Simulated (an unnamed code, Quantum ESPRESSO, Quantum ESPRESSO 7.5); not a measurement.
## Pt chain with one P atom in line: ballistic transmission

How well does the junction conduct in the ballistic limit? It is: Pt chain with one P atom in line.

Main program and level: Quantum ESPRESSO 7.5; plane-wave DFT, PBE, GBRV ultrasoft pseudopotentials (cross-check by the unnamed code with PAW datasets).

**1. Starting point**

The cell holds 15 atoms: 14 Pt and 1 P. Cell: a = 7.500 Å, b = 7.500 Å, c = 35.624 Å, α = 90.0°, β = 90.0°, γ = 90.0°. Regions: left lead, 7 atoms (7 Pt); channel, 1 atom (1 P); right lead, 7 atoms (7 Pt). Vacuum lies along a and b. The structure is stacked along c, and the current runs across the ab planes.

**2. SCF with pw.x**

One periodic cell holds a stretch of lead, the junction and more lead; the atoms stay as built.

scf.in reads:

```
&control
  prefix = 'scf'
  outdir = './out'
  pseudo_dir = './pseudo'
  calculation = 'scf'
  tprnfor = .true.
/
&system
  ibrav = 0
  nat = 15
  ntyp = 2
  ecutwfc = 34
  ecutrho = 170
  occupations = 'smearing'
  smearing = 'mv'
  degauss = 0.01
/
&electrons
  conv_thr = 1e-07
  mixing_beta = 0.25
  electron_maxstep = 120
  mixing_mode = 'local-TF'
/
ATOMIC_SPECIES
  Pt  195.0840  pt_pbe_v1.4.uspp.F.UPF
  P   30.9738  p_pbe_v1.5.uspp.F.UPF
CELL_PARAMETERS angstrom
  7.50000000000000 0.00000000000000 0.00000000000000
  0.00000000000000 7.50000000000000 0.00000000000000
  0.00000000000000 0.00000000000000 35.62380000000000
ATOMIC_POSITIONS crystal
  Pt  0.500000000000 0.500000000000 0.000000000000
  Pt  0.500000000000 0.500000000000 0.067370690381
  Pt  0.500000000000 0.500000000000 0.134741380762
  Pt  0.500000000000 0.500000000000 0.202112071143
  Pt  0.500000000000 0.500000000000 0.269482761525
  Pt  0.500000000000 0.500000000000 0.336853451906
  Pt  0.500000000000 0.500000000000 0.404224142287
  P   0.500000000000 0.500000000000 0.466314654809
  Pt  0.500000000000 0.500000000000 0.528405167332
  Pt  0.500000000000 0.500000000000 0.595775857713
  Pt  0.500000000000 0.500000000000 0.663146548094
  Pt  0.500000000000 0.500000000000 0.730517238475
  Pt  0.500000000000 0.500000000000 0.797887928857
  Pt  0.500000000000 0.500000000000 0.865258619238
  Pt  0.500000000000 0.500000000000 0.932629309619
K_POINTS automatic
  1 1 3 0 0 0
```

Started as:

```sh
$ OMP_NUM_THREADS=1 mpirun -n 4 pw.x -nk 1 -in scf.in > scf.out
```

Log:

```text
Program PWSCF v.7.5 starts
[citation notice left out]

     Parallel version (MPI & OpenMP), running on       4 processor cores
     Number of MPI processes:                 4
     Threads/MPI process:                     1

     MPI processes distributed on     1 nodes
[...]
Current dimensions of program PWSCF are:
     Max number of different atomic species (ntypx) = 10
     Max number of k-points (npk) =  40000
     Max angular momentum in pseudopotentials (lmaxx) =  4
     Message from routine setup:
     using ibrav=0 with symmetry is DISCOURAGED, use correct ibrav instead

     R & G space division:  proc/nbgrp/npool/nimage =       4
     Subspace diagonalization in iterative solution of the eigenvalue problem:
     a serial algorithm will be used

     Parallelization info
     --------------------
     sticks:   dense  smooth     PW     G-vecs:    dense   smooth      PW
     Min         677     544    138               126541    90530   11514
     Max         678     545    139               126566    90547   11525
     Sum        2709    2177    553               506195   362145   46077

     Using Slab Decomposition

     bravais-lattice index     =            0
     lattice parameter (alat)  =      14.1729  a.u.
     unit-cell volume          =   13522.5742 (a.u.)^3
     number of atoms/cell      =           15
     number of atomic types    =            2
     number of electrons       =       229.00
     number of Kohn-Sham states=          138
     kinetic-energy cutoff     =      34.0000  Ry
     charge density cutoff     =     170.0000  Ry
     scf convergence threshold =      1.0E-07
     mixing beta               =       0.2500
     number of iterations used =            8  local-TF  mixing
     Exchange-correlation=  SLA  PW   PBX  PBC
                           (   1   4   3   4   0   0   0)

     celldm(1)=  14.172946  celldm(2)=   0.000000  celldm(3)=   0.000000
     celldm(4)=   0.000000  celldm(5)=   0.000000  celldm(6)=   0.000000

     crystal axes: (cart. coord. in units of alat)
               a(1) = (   1.000000   0.000000   0.000000 )
               a(2) = (   0.000000   1.000000   0.000000 )
               a(3) = (   0.000000   0.000000   4.749840 )

     reciprocal axes: (cart. coord. in units 2 pi/alat)
               b(1) = (  1.000000  0.000000  0.000000 )
               b(2) = (  0.000000  1.000000  0.000000 )
               b(3) = (  0.000000  0.000000  0.210533 )

     PseudoPot. # 1 for Pt read from file:
     ./pseudo/pt_pbe_v1.4.uspp.F.UPF
     Pseudo is Ultrasoft + core correction, Zval = 16.0
     Generated by new atomic code, or converted to UPF format
     Using radial grid of  985 points,  6 beta functions with:
                l(1) =   0
                l(2) =   0
                l(3) =   1
                l(4) =   1
                l(5) =   2
                l(6) =   2
     Q(r) pseudized with  8 coefficients,  rinner =    1.300   1.300   1.300
                                                       1.300   1.300

     PseudoPot. # 2 for P  read from file:
     ./pseudo/p_pbe_v1.5.uspp.F.UPF
     Pseudo is Ultrasoft + core correction, Zval =  5.0
     Generated by new atomic code, or converted to UPF format
     Using radial grid of  903 points,  6 beta functions with:
                l(1) =   0
                l(2) =   0
                l(3) =   1
                l(4) =   1
                l(5) =   2
                l(6) =   2
     Q(r) pseudized with  8 coefficients,  rinner =    1.300   1.300   1.300
                                                       1.300   1.300

     atomic species   valence    mass     pseudopotential
     Pt               16.00   195.08400     Pt( 1.00)
     P                 5.00    30.97380     P ( 1.00)

      8 Sym. Ops. (no inversion) found

   Cartesian axes

     site n.     atom                  positions (alat units)
         1        Pt     tau(   1) = (   0.5000000   0.5000000   0.0000000  )
         2        Pt     tau(   2) = (   0.5000000   0.5000000   0.3200000  )
         3        Pt     tau(   3) = (   0.5000000   0.5000000   0.6400000  )
         4        Pt     tau(   4) = (   0.5000000   0.5000000   0.9600000  )
         5        Pt     tau(   5) = (   0.5000000   0.5000000   1.2800000  )
         6        Pt     tau(   6) = (   0.5000000   0.5000000   1.6000000  )
         7        Pt     tau(   7) = (   0.5000000   0.5000000   1.9200000  )
         8        P      tau(   8) = (   0.5000000   0.5000000   2.2149200  )
         9        Pt     tau(   9) = (   0.5000000   0.5000000   2.5098400  )
        10        Pt     tau(  10) = (   0.5000000   0.5000000   2.8298400  )
        11        Pt     tau(  11) = (   0.5000000   0.5000000   3.1498400  )
        12        Pt     tau(  12) = (   0.5000000   0.5000000   3.4698400  )
        13        Pt     tau(  13) = (   0.5000000   0.5000000   3.7898400  )
        14        Pt     tau(  14) = (   0.5000000   0.5000000   4.1098400  )
        15        Pt     tau(  15) = (   0.5000000   0.5000000   4.4298400  )

     number of k points=     2  Marzari-Vanderbilt smearing, width (Ry)=  0.0100
                       cart. coord. in units 2pi/alat
        k(    1) = (   0.0000000   0.0000000   0.0000000), wk =   0.6666667
        k(    2) = (   0.0000000   0.0000000   0.0701778), wk =   1.3333333

     Dense  grid:   506195 G-vectors     FFT dimensions: (  60,  60, 288)

     Smooth grid:   362145 G-vectors     FFT dimensions: (  54,  54, 250)

     Estimated max dynamical RAM per process >     631.62 MB

     Estimated total dynamical RAM >       2.47 GB

     Initial potential from superposition of free atoms

     starting charge     221.9997, renormalised to     229.0000

     negative rho (up, down):  2.769E+00 0.000E+00
     Starting wfcs are  172 randomized atomic wfcs

     total cpu time spent up to now is        4.7 secs

     per-process dynamical memory:   174.9 Mb

     Self-consistent Calculation

     iteration #  1     ecut=    34.00 Ry     beta= 0.25
     Davidson diagonalization with overlap
     ethr =  1.00E-02,  avg # of iterations =  2.0

     negative rho (up, down):  3.010E+00 0.000E+00

     total cpu time spent up to now is       15.9 secs

     total energy              =   -2964.52091106 Ry
     estimated scf accuracy    <      84.12200324 Ry

     iteration #  2     ecut=    34.00 Ry     beta= 0.25
[...]
negative rho (up, down):  3.238E+00 0.000E+00

[...]
total energy              =   -2963.55686588 Ry
     estimated scf accuracy    <      15.30726032 Ry

[...]
iteration # 10     ecut=    34.00 Ry     beta= 0.25
[...]
negative rho (up, down):  2.575E+00 0.000E+00

[...]
total energy              =   -2962.53291702 Ry
     estimated scf accuracy    <       0.00385526 Ry

     iteration # 11     ecut=    34.00 Ry     beta= 0.25
[...]
c_bands:  1 eigenvalues not converged
[...]
negative rho (up, down):  2.543E+00 0.000E+00

[...]
total energy              =   -2962.53289266 Ry
     estimated scf accuracy    <       0.00218673 Ry

     iteration # 12     ecut=    34.00 Ry     beta= 0.25
[...]
c_bands:  1 eigenvalues not converged
[...]
negative rho (up, down):  2.513E+00 0.000E+00

[...]
total energy              =   -2962.53231878 Ry
     estimated scf accuracy    <       0.00132660 Ry

     iteration # 13     ecut=    34.00 Ry     beta= 0.25
[...]
negative rho (up, down):  2.512E+00 0.000E+00

[...]
total energy              =   -2962.53218588 Ry
     estimated scf accuracy    <       0.00092617 Ry

     iteration # 14     ecut=    34.00 Ry     beta= 0.25
[...]
negative rho (up, down):  2.510E+00 0.000E+00

[...]
total energy              =   -2962.53226747 Ry
     estimated scf accuracy    <       0.00027119 Ry

     iteration # 15     ecut=    34.00 Ry     beta= 0.25
[...]
negative rho (up, down):  2.511E+00 0.000E+00

[...]
total energy              =   -2962.53229589 Ry
     estimated scf accuracy    <       0.00005371 Ry

     iteration # 16     ecut=    34.00 Ry     beta= 0.25
[...]
negative rho (up, down):  2.513E+00 0.000E+00

[...]
total energy              =   -2962.53230220 Ry
     estimated scf accuracy    <       0.00002504 Ry

     iteration # 17     ecut=    34.00 Ry     beta= 0.25
[...]
negative rho (up, down):  2.513E+00 0.000E+00

[...]
total energy              =   -2962.53230877 Ry
     estimated scf accuracy    <       0.00000230 Ry

     iteration # 18     ecut=    34.00 Ry     beta= 0.25
[...]
negative rho (up, down):  2.512E+00 0.000E+00

[...]
total energy              =   -2962.53231721 Ry
     estimated scf accuracy    <       0.00000096 Ry

     iteration # 19     ecut=    34.00 Ry     beta= 0.25
[...]
negative rho (up, down):  2.512E+00 0.000E+00

[...]
total energy              =   -2962.53231823 Ry
     estimated scf accuracy    <       0.00000030 Ry

     iteration # 20     ecut=    34.00 Ry     beta= 0.25
[...]
negative rho (up, down):  2.512E+00 0.000E+00

[...]
End of self-consistent calculation

          k = 0.0000 0.0000 0.0000 ( 45245 PWs)   bands (ev):

   -55.8597 -55.8295 -55.7264 -55.6320 -55.5391 -55.4465 -55.3566 -55.2538
   -55.1418 -55.0374 -54.9336 -54.8203 -54.7619 -54.7577 -54.3859 -54.3859
   -54.3855 -54.3855 -54.3484 -54.3484 -54.3460 -54.3460 -54.3186 -54.3186
   -54.3096 -54.3096 -54.2916 -54.2916 -54.2886 -54.2886 -54.2697 -54.2697
   -54.2265 -54.2265 -54.2018 -54.2018 -54.2018 -54.2018 -54.1070 -54.1070
   -54.1069 -54.1069 -13.1311  -9.4468  -9.3814  -8.7966  -8.7527  -7.6403
    -7.5173  -6.8242  -6.8242  -6.7183  -6.7183  -6.5892  -6.5892  -6.3092
    -6.3092  -6.1990  -6.1990  -6.0389  -5.8816  -5.7067  -5.7067  -5.5682
    -5.5682  -4.9158  -4.9158  -4.7198  -4.7198  -4.6324  -4.5754  -4.4789
    -4.4750  -4.4743  -4.4510  -4.4465  -4.3731  -4.3687  -4.3611  -4.3238
    -4.3072  -4.3032  -4.2851  -4.2105  -4.2066  -4.1178  -4.1144  -4.0898
    -4.0338  -4.0306  -3.9626  -3.9626  -3.9303  -3.9278  -3.9018  -3.8264
    -3.8241  -3.7745  -3.7745  -3.7061  -3.7043  -3.6255  -3.6239  -3.5955
    -3.5265  -3.5252  -3.4970  -3.4958  -3.4870  -3.4723  -3.4713  -3.3435
    -3.1139  -3.0119  -3.0119  -2.9059  -2.8601  -2.8601  -2.8358  -2.7484
    -2.6179  -2.3691  -2.3691  -1.7842  -1.7842  -1.2055  -0.7119   0.7473
     0.7473   0.8497   0.8672   0.8672   1.3629   1.3631   1.4118   1.5197
     1.5197   2.2058

          k = 0.0000 0.0000 0.0702 ( 45269 PWs)   bands (ev):

   -55.8597 -55.8295 -55.7264 -55.6321 -55.5390 -55.4468 -55.3563 -55.2541
   -55.1416 -55.0375 -54.9336 -54.8203 -54.7617 -54.7578 -54.3859 -54.3859
   -54.3855 -54.3855 -54.3484 -54.3484 -54.3460 -54.3460 -54.3186 -54.3186
   -54.3096 -54.3096 -54.2916 -54.2916 -54.2886 -54.2886 -54.2697 -54.2697
   -54.2265 -54.2265 -54.2018 -54.2018 -54.2018 -54.2018 -54.1070 -54.1070
   -54.1070 -54.1070 -13.1311  -9.4918  -9.2670  -9.0512  -8.4369  -8.0305
    -7.0844  -6.8199  -6.8199  -6.7357  -6.7357  -6.5463  -6.5463  -6.5242
    -6.3989  -6.3989  -6.0823  -6.0823  -5.8575  -5.8575  -5.4011  -5.4011
    -5.3809  -5.0963  -5.0963  -4.8205  -4.6318  -4.5720  -4.5282  -4.5282
    -4.4788  -4.4742  -4.4592  -4.4512  -4.4467  -4.3725  -4.3682  -4.3173
    -4.3085  -4.3044  -4.2081  -4.2043  -4.1722  -4.1722  -4.1455  -4.1221
    -4.1186  -4.0285  -4.0254  -3.9351  -3.9324  -3.9231  -3.8988  -3.8226
    -3.8205  -3.7094  -3.7075  -3.6524  -3.6227  -3.6213  -3.5604  -3.5604
    -3.5295  -3.5282  -3.5271  -3.4940  -3.4928  -3.4733  -3.4723  -3.2509
    -3.2161  -3.2161  -3.1375  -3.0180  -2.8903  -2.7868  -2.6942  -2.6942
    -2.4254  -2.4254  -2.2878  -1.7778  -1.7778  -1.6093  -0.2978   0.5246
     0.7076   0.7076   0.9628   0.9628   1.2088   1.2088   1.5875   1.6938
     1.6939   2.0158

     the Fermi energy is    -3.0647 ev

!    total energy              =   -2962.53231893 Ry
     estimated scf accuracy    <       0.00000003 Ry
     smearing contrib. (-TS)   =       0.00109401 Ry
     internal energy E=F+TS    =   -2962.53341294 Ry

     The total energy is F=E-TS. E is the sum of the following terms:
     one-electron contribution =   -3452.18444913 Ry
     hartree contribution      =    1730.44407196 Ry
     xc contribution           =    -799.34287322 Ry
     ewald contribution        =    -441.45016254 Ry

     convergence has been achieved in  20 iterations

     negative rho (up, down):  2.512E+00 0.000E+00

     Forces acting on atoms (cartesian axes, Ry/au):

     atom    1 type  1   force =     0.00000000    0.00000000    0.00058513
     atom    2 type  1   force =     0.00000000    0.00000000    0.00234440
     atom    3 type  1   force =     0.00000000    0.00000000    0.00472983
     atom    4 type  1   force =     0.00000000    0.00000000    0.00057175
     atom    5 type  1   force =     0.00000000    0.00000000   -0.01884323
     atom    6 type  1   force =     0.00000000    0.00000000   -0.02088360
     atom    7 type  1   force =     0.00000000    0.00000000    0.08477557
     atom    8 type  2   force =     0.00000000    0.00000000    0.00004229
     atom    9 type  1   force =     0.00000000    0.00000000   -0.08477004
     atom   10 type  1   force =     0.00000000    0.00000000    0.02088780
     atom   11 type  1   force =     0.00000000    0.00000000    0.01880028
     atom   12 type  1   force =     0.00000000    0.00000000   -0.00055403
     atom   13 type  1   force =     0.00000000    0.00000000   -0.00475418
     atom   14 type  1   force =     0.00000000    0.00000000   -0.00234224
     atom   15 type  1   force =     0.00000000    0.00000000   -0.00058975

     Total force =     0.126535     Total SCF correction =     0.000469

[...]
=------------------------------------------------------------------------------=
   JOB DONE.
=------------------------------------------------------------------------------=
```

It took 3.7 min on 4 MPI ranks of Arm Neoverse V2, shared host; peak memory 2.5 GiB; 15 min of CPU time.

Numbers from this step:

| Quantity | Value |
| --- | --- |
| free energy | -40307.3056 eV |
| Fermi energy | -3.065 eV |

The program's own clock; routines nest. Time by routine:

| routine | wall time (s) | calls |
| --- | --- | --- |
| PWSCF | 219.2 | 1 |
| electrons | 212 | 1 |
| c_bands | 145.5 | 20 |
| cegterg | 143.2 | 40 |
| h_psi | 81.14 | 238 |
| fftw | 62.52 | 30046 |
| vloc_psi | 55.08 | 238 |
| sum_band | 36.14 | 20 |
| calbec | 19.46 | 286 |
| newd | 16.23 | 21 |
| mix_rho | 12.96 | 20 |
| h_psi:calbec | 12.79 | 238 |
| add_vuspsi | 12.57 | 238 |
| s_psi | 12.51 | 238 |

The run needed 20 iterations to bring the estimated error under 1e-07 Ry; the largest force on any atom, held or free, is 2.18 eV/Å.

(Continued in part 2 of 4.)

[Logs are printed without paths, hosts, clocks, repeated set-up lines and the standing remarks that a program may print on its own settings, such as how far it seeks lower states.]

[Hosts, paths, dates, database ids (printed as entryN), source tags and the programs' standing remarks are cut or masked in the printed files.]

[Maps of the electrostatic potential energy from the unnamed code leave out the sawtooth potential of an applied field or a dipole correction, so their vacuum need not be flat; planar profiles and work functions include it.]
